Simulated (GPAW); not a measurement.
# AlN (honeycomb monolayer): changed settings of a GW run in GPAW

A base run on AlN (honeycomb monolayer), then changed inputs.

Method: LDA and many-body steps on it, plane waves, in GPAW 26.7.0.

**1. The starting structure**

The cell holds 2 atoms: 1 Al and 1 N. Its edges and angles: a = 3.092 Å, b = 3.092 Å, c = 11.400 Å, α = 90.0°, β = 90.0°, γ = 120.0°. Vacuum lies along c.

Coordinates:

```cif
data_structure
_symmetry_space_group_name_H-M 'P 1'
_symmetry_Int_Tables_number 1
_cell_length_a 3.0918
_cell_length_b 3.0918
_cell_length_c 11.4000
_cell_angle_alpha 90.000
_cell_angle_beta 90.000
_cell_angle_gamma 120.000
_cell_volume 94.38
loop_
_atom_site_label
_atom_site_type_symbol
_atom_site_fract_x
_atom_site_fract_y
_atom_site_fract_z
_atom_site_occupancy
Al1 Al 0.33333 0.66667 0.50000 1
N2 N 0.66667 0.33333 0.50000 1
```

The structure was relaxed with LDA. The runs that relaxed it are not among those shown.

**2. Base**

This step: GPAW 26.7.0; G0W0 on LDA, plane waves, PAW.

Now the one-shot GW correction: screening in the RPA, then the self-energy of the levels asked for.

run.py

```python
import json
import numpy as np
from gpaw.mpi import world
from gpaw.response.g0w0 import G0W0

gw = G0W0('full.gpw',
    filename='gw',
    kpts=[0, 9],
    bands=(2, 6),
    ecut=30,
    nbands=35,
    truncation='2D',
    integrate_gamma='sphere',
    q0_correction=True,
    frequencies={'type': 'nonlinear', 'domega0': 0.15, 'omega2': 15.0},
    eta=0.1,
    nblocksmax=True)
gw.calculate()
res = {mode: {k: v for k, v in r.items() if k != 'sigma_eskwn'}
       for mode, r in gw.all_results.items()}

if world.rank == 0:
    with open('result.json', 'w') as f:
        json.dump(res, f, default=lambda x: x.tolist())
```

Command:

```console
$ mpirun -n 16 gpaw python run.py
```

Numbers of over 12 decimals in the logs are rounded to 6 here.

The log of the run:

```text
Using integrator: PointIntegrator
NonLinearFrequencyDescriptor(from 0.000 to 43.686 eV, 133 points)
Nonperiodic BCs:  [False False  True]
Using integrator: PointIntegrator
NonLinearFrequencyDescriptor(from 0.000 to 43.686 eV, 133 points)
Nonperiodic BCs:  [False False  True]
Applying analytical 2D correction to W:
    Evaluating Gamma point contribution to W on a 13x13x1 grid
  ___  _ _ _
 |   || | | |
 | | || | | |
 |__ ||_____|
 |___|

BZ k-points: Symmetries present (total): 12

  [... matrices ...]
144 k-points: 12 x 12 x 1 Monkhorst-Pack grid + [1/24,1/24,0.000000]
19 k-points in the irreducible part of the Brillouin zone
       k-points in crystal coordinates                weights
   0:    -0.00000000   -0.00000000    0.00000000          1/144
   1:     0.08333333   -0.00000000    0.00000000          6/144
   2:     0.16666667   -0.08333333    0.00000000          6/144
   3:     0.16666667   -0.00000000    0.00000000          6/144
   4:     0.25000000   -0.08333333    0.00000000         12/144
   5:     0.25000000   -0.00000000    0.00000000          6/144
   6:     0.33333333   -0.16666667    0.00000000          6/144
   7:     0.33333333   -0.08333333    0.00000000         12/144
   8:     0.33333333   -0.00000000    0.00000000          6/144
   9:     0.33333333    0.33333333    0.00000000          2/144
          ...
  18:     0.50000000    0.50000000    0.00000000          3/144

Distributing spins, k-points and bands (1 x 2 x 4) over 4 processes
Number of blocks: 4

Quasi particle states:
k-points (IBZ indices): [0, 9]
Band range: (2, 6)
  [... matrices ...]
Computational parameters:
Plane wave cut-off: 30 eV
Number of bands: 35
Coulomb cutoff: 2D
Broadening: 0.1 eV

fxc modes: GW
Kernel: RPA
Using full-frequency real axis integration
Summing all q:

Calculating screened Coulomb potential
2D Coulomb truncation
NonLinearFrequencyDescriptor(from 0.000 to 43.686 eV, 133 points)
Removing empty qpoint cache files...

Calculating chi0 body with:
    Ground state adapter containing:
    Number of spins: 1
    Number of kpoints: 144
    Number of irreducible kpoints: 19
    Number of completely occupied states: 4
    Number of partially occupied states: 4
    Occupied states memory: 1.38427734375 M / cpu

    Linear response parametrization:
    q_c: [-2.0816681711721685e-17, -2.0816681711721685e-17, 0.0]
    Number of frequency points: 133
    Planewave cutoff: 30.0
    Number of bands: 35
    Number of planewaves: 41
    Broadening (eta): 0.1
    comm.size: 16
    kncomm.size: 4
    blockcomm.size: 4

    Memory estimate of potentially large arrays:
        chi0_wGG: 0.852863 M / cpu
Integrating chi0 body.

Symmetries of q_c:
    Direct symmetries (Uq -> q): 12
    Indirect symmetries (TUq -> q): 12
In total 24 allowed symmetries.

  [... matrices ...]
19 groups of equivalent kpoints. 86.805556% reduction.

Integral kind: spectral function
Integrating chi0 head and wings.

Symmetries of q_c:
    Direct symmetries (Uq -> q): 12
    Indirect symmetries (TUq -> q): 12
In total 24 allowed symmetries.

  [... matrices ...]
19 groups of equivalent kpoints. 86.805556% reduction.

Integral kind: spectral function wings

Calculating chi0 body with:
    Ground state adapter containing:
    Number of spins: 1
    Number of kpoints: 144
    Number of irreducible kpoints: 19
    Number of completely occupied states: 4
    Number of partially occupied states: 4
[... the further q-points ...]

Results:
f:      Occupation numbers
eps:     KS-eigenvalues [eV]
vxc:     KS vxc [eV]
exx:     Exact exchange [eV]
sigma:   Self-energies [eV]
dsigma:  Self-energy derivatives
Z:       Renormalization factors
qp:      QP-energies [eV]

k-point 0 (0): (-0.000, -0.000, 0.000)                GW
band       f     eps     vxc     exx   sigma  dsigma       Z      qp
                                                                   GW
   2   1.000  -3.803 -18.117 -22.237   3.159  -0.269   0.788  -4.560
   3   1.000  -3.803 -18.117 -22.237   3.159  -0.269   0.788  -4.560
   4   0.000  -0.107  -7.770  -4.256  -1.959  -0.160   0.862   1.233
   5   0.000   2.251  -5.544  -2.887  -1.319  -0.142   0.876   3.422

k-point 1 (9): (0.333, 0.333, 0.000)                GW
band       f     eps     vxc     exx   sigma  dsigma       Z      qp
                                                                   GW
   2   1.000  -6.821 -15.399 -20.466   3.522  -0.348   0.742  -7.967
   3   1.000  -3.110 -15.827 -19.540   2.628  -0.270   0.788  -3.965
   4   0.000   2.942  -8.937  -4.078  -2.590  -0.214   0.824   4.810
   5   0.000   5.105 -10.606  -5.198  -2.802  -0.287   0.777   7.130
```

It took 26 s on 16 MPI ranks of Arm Neoverse V2, shared host; peak memory 4.1 GiB.

Numbers from this step:

```yaml
g0w0_gap_on_the_points_computed: 5.199 eV
least_direct_g0w0_gap_on_the_computed_points: 5.793 eV
z_at_the_valence_top: 0.7876
z_at_the_conduction_bottom: 0.8617
starting_gap_on_the_mesh: 3.003 eV
k_of_the_valence_top: 0.3333, 0.3333, 0
k_of_the_conduction_bottom: 0, 0, 0
```

The gap on the mesh goes from 3.00 eV to 5.20 eV, a correction of +2.20 eV.

**3. Point off the mesh**

Edit run.py of step 2 so:

```diff
@@ -7,6 +7,6 @@
     filename='gw',
-    kpts=[0, 9],
+    kpts=[[0.137, 0.291, 0]],
     bands=(2, 6),
-    ecut=30,
-    nbands=35,
+    ecut=40,
+    nbands=54,
     truncation='2D',
```

Command:

```console
$ mpirun -n 16 gpaw python run.py
```

The log of the run:

```text

--- the script ended with ---
AssertionError
```

Run time: 13 s. Hardware: 16 MPI ranks; peak memory 2.8 GiB.

The run stopped with an error after 13 s.

The fault put into this input: point off the mesh.

**4. Side by side**

Times are wall times on 16 MPI ranks of Arm Neoverse V2, shared host, good to a factor of about two.

| run | mesh | bands | screening cutoff (eV) | DFT gap (eV) | gap on the mesh (eV) | direct (eV) | time |
| --- | --- | --- | --- | --- | --- | --- | --- |
| base | 12×12×1 | 35 | 30 | 3.003 | 5.199 | 5.793 | 26 s |

**5. Results**

| Property | Result |
| --- | --- |
| base | 5.199 eV |
| known limits | not at the basis limit |

**Reading.** Bands and cutoff are finite, so the gap is not at the basis limit. The miss can reach some tenths of an eV and take either sign; the mesh is an error of its own. These stock PAW sets were not made for GW. In the G0W0 run levels were corrected at 2 k points alone, so a gap called «on the mesh» is the least over those, and an edge elsewhere would be missed. Mesh or cutoff lie under what a gap needs, so these runs test behaviour and cost; their gaps are not to be quoted.

[Paths, hosts, dates, memory and timing lines, banners, echoed tables and standing remarks are left out of the program output.]

[Logs are printed without paths, hosts, clocks, repeated set-up lines and the standing remarks that a program may print on its own settings, such as how far it seeks lower states.]

[Runs of the session that timed out or met a known fault of the program may be left out.]

[Hosts, paths, dates, database ids (printed as entryN), source tags and the programs' standing remarks are cut or masked in the printed files.]
